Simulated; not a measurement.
# 1T-IrO2 monolayer in a perpendicular field, part 2 of 2

Aim: how the 1T-IrO2 monolayer screens a field along its normal, and what the field does to its bands. A positive field points along +c.

Plane-wave DFT, PBE-D3(BJ), built-in PAW.

So far. Step 2 (Relaxation): The lattice constant a goes from 2.810 to 3.136 Å.

## Step 3: Single point, field 0

A sawtooth potential applies the field, turning back in the middle of the vacuum. With the dipole correction the typed value is the field outside the slab. The induced dipole is small, so the SCF threshold is tight.

The cell differs from the one that the last finished run ended in (c 35.361 → 19.798 Å).

Contents of input.yaml:

```yaml
crystal:
  lattice:
    - [3.1356876635, 0.0, 0.0]
    - [-1.5678438317, 2.7155851749, 0.0]
    - [0.0, 0.0, 19.7979727151]
  atoms:
    - { symbol: O, position: [0.6666666667, 0.3333333333, 0.4545919994] }
    - { symbol: Ir, position: [0.0, 0.0, 0.5] }
    - { symbol: O, position: [0.3333333333, 0.6666666667, 0.5454080006] }
kpoints:
  mp_grid: { grid: [18, 18, 1] }
  band_path:
    path: [[0, 0, 0], [0.5, 0, 0], [0.33333333, 0.33333333, 0], [0, 0, 0]]
    npoints: 16
hamiltonian:
  xc: pbe
  dispersion: d3bj
scf:
  occupations: { method: fermi_dirac, width: 0.02585 }
  convergence: { dr2_threshold: 1.0e-10 }
efield:
  axis: 3
  dipole_correction: true
  ramp_position: 0.97
  ramp_width: 0.06
  amplitude: 0
output:
  dos: { projected: true, e_range: [-6, 5] }
  write_potential: true
  write_density: true
  volumetric_format: npy
  elf: true
```

The run is started by

```console
$ dft run input.yaml --threads 2 --pin off --max-ram 3072MiB --backend cpu --events-out ev --progress --plain --runs-dir out
```

Numbers of over 12 decimals in the logs are rounded to 6 here.

The log of the run:

```text
[...]
Crystal: 3 atoms, lattice volume = 168.584 Å³
Basis set: ecut = 420 eV, 3271 PW (Γ)
Bands: 19, of which v1, the nominal top of the filled ones, is band 15 counted from 1 (14 counted from 0)
Symmetry: 6 space group operations
k-points: 37 of 324 (time reversal used)
[...]
SCF iter   1: F=—  HF=-13067.278066 eV  |F-HF|=—  |Δ(HF+E_count)|=         —  Δρ=2.56e-3  dr2=8.05e-3  ethr=1.77e-3  p=0.000 e·Å  D=7.94e-14 V/Å  ΔV_dip=-0.00 eV  dr2_dipole=3.76e-9  V_vac-E_F(+/−)=6.18/6.18 eV  ⟨swp⟩=8.1  Hψ=3962  notcnv=0
efield: sawtooth ramp at fractional position 0.9700 (set: `efield.ramp_position`, or a place that a band, a saddle search or an elastic batch's reference lends), width 0.0600; the density the first Hamiltonian is built on has a dipole p = 0.000 e·Å; the dipole correction subtracts the counter field D = 7.94e-14 V/Å, which shifts the + side's vacuum level by -0.00 eV against the − side's; the planar-averaged density in the ramp window peaks in size at 1.2e-5 e/Å³
[...]
SCF iter   2: F=—  HF=-13067.280997 eV  |F-HF|=—  |Δ(HF+E_count)|=   2.93e-3  Δρ=6.92e-4  dr2=3.85e-4  ethr=2.78e-5  p=0.000 e·Å  D=1.06e-5 V/Å  ΔV_dip=-0.00 eV  dr2_dipole=1.91e-9  V_vac-E_F(+/−)=6.33/6.33 eV  ⟨swp⟩=4.8  Hψ=2104  notcnv=0
[...]
SCF iter   8: F=-13067.281072 eV  HF=-13067.281072 eV  |F-HF|=1.27e-11  |Δ(HF+E_count)|=  1.44e-10  Δρ=2.29e-7  dr2=9.44e-11  ethr=1.00e-12  p=0.000 e·Å  D=4.90e-7 V/Å  ΔV_dip=-0.00 eV  dr2_dipole=3.36e-12  V_vac-E_F(+/−)=6.32/6.32 eV  ⟨swp⟩=3.3  Hψ=2824  notcnv=0
SCF 1 converged in 8 iterations: F = -13067.281072 eV  dr2 = 9.44e-11
[...]
NSCF: frozen V_eff on 49 k-points
efield: sawtooth ramp at fractional position 0.9700 (kept from the solve that this one continues, or follows in the run), width 0.0600; the density the first Hamiltonian is built on has a dipole p = 0.000 e·Å; the dipole correction subtracts the counter field D = 4.90e-7 V/Å, which shifts the + side's vacuum level by -0.00 eV against the − side's; the planar-averaged density in the ramp window peaks in size at 2.7e-6 e/Å³
[...]
SCF converged after 8 iterations
Free energy (F): -13067.281072 eV
[...]
Internal energy: -13067.274721 eV  (E = F + TS)
E sigma→0 (E₀):  -13067.277897 eV
Entropy (-TS):   -0.006351 eV (-2.117 meV/atom)
Fermi energy:    -2.481610 eV
Dipole field:    D = -0.000002 V/Å  (p = -0.000002 e·Å, saw-weighted, corrected)
Work function:   Φ+ = 6.3198 eV   Φ− = 6.3196 eV
Levels:          The Fermi level and band energies are counted from a zero that moves with the ramp; work functions are not
[...]
--- Band table (eV; the first three rows and the last of 37) ---
  k-point 0: bands = [... 11 lower, -5.4250, -4.4256, -4.4256, -2.0009, 1.9061, 1.9061, 2.1723, 3.3250]
  k-point 1: bands = [... 11 lower, -5.4662, -4.2412, -4.2261, -1.9811, 1.7440, 1.8675, 2.2737, 3.4147]
  k-point 2: bands = [... 11 lower, -5.3915, -3.9140, -3.8901, -1.9555, 1.3548, 1.7627, 2.5737, 3.6367]
  k-point 36: bands = [... 11 lower, -6.0777, -4.2218, -2.5220, -2.5220, 0.4738, 0.4738, 7.9662, 8.0940]
```

The job ended after 9.5 s (2 threads of Arm Neoverse V1, shared host; peak memory 0.45 GiB).

The column dr2 measures how far the density is from self-consistency, as an energy; F and HF (Harris–Foulkes) agree once it is small.

Numbers from this step:

```
energy at zero smearing   : -13067.2779 eV
work function, upper face : 6.320 eV
dipole along the normal   : -2.04e-6 e·Å
```

Running mean over a fixed 2.8 Å (it still follows the layers) of the planar mean; the ramp of the sawtooth is left out. Table of electron's electrostatic potential energy less the Fermi level by z:

```csv
z (Å),electron's electrostatic potential energy less the Fermi level (eV)
2.93,6.32
3.37,6.32
3.67,6.32
4.11,6.32
4.40,6.32
4.84,6.32
5.13,6.32
5.57,6.32
6.01,6.31
6.31,6.30
6.75,6.21
7.04,5.99
7.48,4.72
7.77,3.13
8.21,-0.208
8.65,-4.06
8.95,-6.52
9.39,-9.47
9.68,-10.6
10.12,-10.6
10.41,-9.47
10.85,-6.52
11.15,-4.06
11.59,-0.208
12.03,3.13
12.32,4.72
12.76,5.99
13.05,6.21
13.49,6.30
13.79,6.31
14.23,6.32
14.67,6.32
14.96,6.32
15.40,6.32
15.69,6.32
16.13,6.32
16.43,6.32
16.86,6.32
```

The density of states has structure finer than the step of the table below, so its rows give means over 0.25 eV, whole bins alone (the curve runs from -6 to 1.99 eV). Peaks (eV: height): -4.870: 5.22, -4.620: 5.72, -4.370: 9.27, -2.940: 5.29, -0.980: 7.18, -0.050: 7.11, 0.510: 5.70.

The density of states by energy, zero at the Fermi level; means over each step:

```csv
energy (eV),density of states (states/eV a cell)
-5.75,0.918
-5.50,0.735
-5.25,0.644
-5.00,1.51
-4.75,4.60
-4.50,5.74
-4.25,2.67
-4.00,0.603
-3.75,0.454
-3.50,0.732
-3.25,1.10
-3.00,2.60
-2.75,3.16
-2.50,0.982
-2.25,0
-2.00,0.0207
-1.75,0.630
-1.50,1.54
-1.25,2.65
-1.00,4.26
-0.75,3.73
-0.50,3.33
-0.25,2.16
0.00,3.49
0.25,1.15
0.50,1.13
0.75,0
```

Projected DOS per atom over height of the atomic layer and energy from the Fermi level. Layers: O Ir O from below.

Ten even steps from '0' (0.00 states/eV) to '9' (3.19 states/eV), each cell a mean:
```
000
000
000
000
020
151
151
181
090
040
010
000
202
404
101
000
000
535
535
000
000
101
```
Columns: height of the atomic layer (Å) from 9 to 10.8; rows upwards: energy from the Fermi level (eV) from -5.96 to 1.96.

Electronic bands along the path, in eV, zero at the Fermi level:

```csv
point,band 11,band 12,band 13,band 14,band 15,band 16,band 17,band 18
Γ,-2.94,-2.94,-1.94,-1.94,0.48,4.39,4.39,4.65
halfway,-4.19,-2.72,-0.86,-0.74,0.23,2.80,3.93,6.44
M,-4.23,-2.92,-1.30,-1.03,-0.58,2.70,3.97,9.28
halfway,-4.38,-3.20,-1.49,-0.65,-0.07,2.74,3.48,9.82
K,-4.34,-3.60,-1.74,-0.04,-0.04,2.96,2.96,10.45
halfway,-4.80,-2.52,-1.07,-0.22,-0.06,2.82,3.50,7.00
Γ,-2.94,-2.94,-1.94,-1.94,0.48,4.39,4.39,4.65
```

Electrostatic potential energy in the ca plane at fractional y = 0.000, with atoms of Ir within 0.2 Å of it. With pseudopotentials it is smooth inside the atoms' cores, unlike the true potential.

Ten even steps from '0' (-47 eV) to '9' (4 eV), each cell a mean:
```
99999999999999999999730001699999999999999999
99999999999999999999862015899999999999999999
99999999999999999999987678999999999999999999
99999999999999999999988888999999999999999999
99999999999999999999988888999999999999999999
99999999999999999999975347899999999999999999
99999999999999999999840003799999999999999999
99999999999999999999720000699999999999999999
```
Columns run along c (16.0 Å, from fractional 0.07 to 0.88 of the cell; values clipped at the 3rd and 97th percentile), rows up along a (3.1 Å). Atoms in or near the plane, at fractional coordinates: Ir at (0.50, 0.00).

ELF in the ca plane at fractional y = 0.000, with atoms of Ir within 0.2 Å of it. It is the smooth field of the valence electrons, not physical close to the nuclei.

Ten even steps from '0' (0.00) to '9' (0.66), each cell a mean:
```
00000000000000000002479898531000000000000000
00000000000000000001236874321000000000000000
00000000000000000013443333432000000000000000
00000000000000000135763125764100000000000000
00000000000000000124653124653100000000000000
00000000000000000012334543321000000000000000
00000000000000000001359996321000000000000000
00000000000000000012589689631000000000000000
```
Columns run along c (16.0 Å, from fractional 0.07 to 0.88 of the cell), rows up along a (3.1 Å). Atoms in or near the plane, at fractional coordinates: Ir at (0.50, 0.00).

Valence density in the ca plane at fractional y = 0.000, with atoms of Ir within 0.2 Å of it. It is the smooth field of the valence electrons, not physical close to the nuclei.

Ten steps, logarithmic in the rise over the least value, from '0' (0.0 e/Å³) to '9' (8.9 e/Å³), each cell a mean:
```
00000000000000000001369997420000000000000000
00000000000000000001246775310000000000000000
00000000000000000001234443321000000000000000
00000000000000000012333333321000000000000000
00000000000000000002333333321000000000000000
00000000000000000001235654310000000000000000
00000000000000000001358986310000000000000000
00000000000000000001379998420000000000000000
```
Columns run along c (16.0 Å, from fractional 0.07 to 0.88 of the cell), rows up along a (3.1 Å). Atoms in or near the plane, at fractional coordinates: Ir at (0.50, 0.00).

The work function of the upper face is 6.32 eV.

## Step 4: Single point, field 0.1 V/Å

input.yaml, as its differences from that of step 3:

```diff
@@ -25,5 +25,4 @@
   ramp_width: 0.06
-  amplitude: 0
+  amplitude: 0.1
 output:
-  dos: { projected: true, e_range: [-6, 5] }
   write_potential: true
@@ -31,2 +30 @@
   volumetric_format: npy
-  elf: true
```

The log of the run:

```text
[...]
Crystal: 3 atoms, lattice volume = 168.584 Å³
Basis set: ecut = 420 eV, 3271 PW (Γ)
Bands: 19, of which v1, the nominal top of the filled ones, is band 15 counted from 1 (14 counted from 0)
Symmetry: 6 space group operations
k-points: 37 of 324 (time reversal used)
[...]
--- Band table (eV; the first three rows and the last of 37) ---
  k-point 0: bands = [... 11 lower, -5.4253, -4.4258, -4.4258, -2.0012, 1.9058, 1.9058, 2.1608, 3.2425]
  k-point 1: bands = [... 11 lower, -5.4664, -4.2414, -4.2264, -1.9814, 1.7433, 1.8672, 2.2621, 3.3259]
  k-point 2: bands = [... 11 lower, -5.3917, -3.9142, -3.8903, -1.9558, 1.3542, 1.7625, 2.5600, 3.5425]
  k-point 36: bands = [... 11 lower, -6.0779, -4.2220, -2.5252, -2.5193, 0.4726, 0.4746, 7.9503, 8.1052]
[key lines of the parts left out:]
SCF converged after 11 iterations
Free energy (F): -13067.281762 eV
Fermi energy:    -2.481828 eV
Dipole field:    D = 0.014809 V/Å  (p = 0.013797 e·Å, saw-weighted, corrected)
```

Run time: 10 s. Hardware: 2 threads; peak memory 0.42 GiB; 20 s of CPU time.

The dipole is 0.0138 e·Å.

## Step 5: Single point, field -0.1 V/Å

input.yaml, as its differences from that of step 4:

```diff
@@ -25,3 +25,3 @@
   ramp_width: 0.06
-  amplitude: 0.1
+  amplitude: -0.1
 output:
```

The log of the run:

```text
[...]
Crystal: 3 atoms, lattice volume = 168.584 Å³
Basis set: ecut = 420 eV, 3271 PW (Γ)
Bands: 19, of which v1, the nominal top of the filled ones, is band 15 counted from 1 (14 counted from 0)
Symmetry: 6 space group operations
k-points: 37 of 324 (time reversal used)
[...]
--- Band table (eV; the first three rows and the last of 37) ---
  k-point 0: bands = [... 11 lower, -5.4253, -4.4258, -4.4258, -2.0012, 1.9058, 1.9058, 2.1608, 3.2425]
  k-point 1: bands = [... 11 lower, -5.4664, -4.2414, -4.2264, -1.9814, 1.7433, 1.8672, 2.2621, 3.3259]
  k-point 2: bands = [... 11 lower, -5.3917, -3.9142, -3.8903, -1.9558, 1.3542, 1.7625, 2.5600, 3.5425]
  k-point 36: bands = [... 11 lower, -6.0779, -4.2220, -2.5252, -2.5193, 0.4726, 0.4746, 7.9503, 8.1052]
[key lines of the parts left out:]
SCF converged after 11 iterations
Free energy (F): -13067.281762 eV
Fermi energy:    -2.481828 eV
Dipole field:    D = -0.014809 V/Å  (p = -0.013797 e·Å, saw-weighted, corrected)
```

Elapsed: 10 s, on 2 threads; peak memory 0.42 GiB.

The dipole is -0.0138 e·Å.

## Step 6: Response, atoms held

This step: plane-wave DFT, PBE-D3(BJ), built-in PAW; response to a field along the normal, atoms held.

The dipoles give the slope, and the difference of two potentials shows where the field is screened.

This step gave:

- equivalent conductor thickness p/(ε₀AE): 2.932 Å
- distance between the outer atoms: 1.798 Å

Dipole of the cell against applied field:

```csv
applied field (V/Å),dipole of the cell (e·Å)
-0.1000,-0.0138
0.0000,-2.0e-6
0.1000,0.0138
```

Local field over the applied field, running mean. From the potentials at -0.1 and 0.1 V/Å; running mean over 2.5 Å. The local field over applied field by z:

```csv
z (Å),local field over applied field
4.11,1.000
4.55,1.000
4.84,1.000
5.28,0.999
5.72,0.997
6.16,0.990
6.45,0.979
6.89,0.943
7.33,0.862
7.77,0.736
8.07,0.637
8.51,0.476
8.95,0.320
9.24,0.230
9.68,0.148
10.12,0.148
10.56,0.230
10.85,0.320
11.29,0.476
11.73,0.637
12.03,0.736
12.47,0.862
12.91,0.943
13.35,0.979
13.64,0.990
14.08,0.997
14.52,0.999
14.96,1.000
15.25,1.000
15.69,1.000
```

Electrons, planar mean, per unit field. Table of induced electron density by z:

```csv
z (Å),induced electron density (e/Å³ per V/Å)
4.5,4.4e-7
5.0,1.7e-6
5.5,6.5e-6
6.0,2.5e-5
6.5,9.2e-5
7.0,3.2e-4
7.5,0.00101
8.0,0.00267
8.5,0.00387
9.0,0.00179
9.5,7.2e-4
10.0,-9.9e-5
10.5,-0.00177
11.0,-0.00231
11.5,-0.00376
12.0,-0.00187
12.5,-6.4e-4
13.0,-2.0e-4
13.5,-5.4e-5
14.0,-1.5e-5
14.5,-3.7e-6
15.0,-9.5e-7
15.5,-2.5e-7
```

By hand: between -0.1 and 0.1 V/Å the dipole changes by 0.02759 e·Å, a slope of 0.1380 e·Å²/V. A perfect conductor of thickness t has p = ε₀AEt, so t = 180.95 × 0.1380 / 8.515 = 2.93 Å (e/ε₀ = 180.95 V·Å, A in Å²).

The induced dipole is that of a conductor 2.93 Å thick.

## Step 7: What came out

| Quantity | Value |
| --- | --- |
| gap without field | none |
| work function, upper face | 6.32 eV |
| equivalent conductor thickness, atoms held | 2.93 Å |

The induced dipole equals that of a perfect conductor 2.93 Å thick, while the outer atoms lie 1.80 Å apart. There is no gap over 0.03 eV, with or without the field. The first relaxation ran with spin and lost its moment, and the later runs have none; other magnetic states were not tried. Spin-orbit coupling is left out, which matters for the bands of elements this heavy.

[Logs are printed without paths, hosts, clocks, repeated set-up lines and the standing remarks that a program may print on its own settings, such as how far it seeks lower states.]

[Hosts, paths, dates, database ids (printed as entryN), source tags and the programs' standing remarks are cut or masked in the printed files.]

[Maps of the electrostatic potential energy from the program leave out the sawtooth potential of an applied field or a dipole correction, so their vacuum need not be flat; planar profiles and work functions include it.]

[The density of states shown here was stored with 400 of the rows of the run's finer table, so its peaks can read low, often by over a quarter, or be missed, and its means over a window can be off by a tenth or more.]
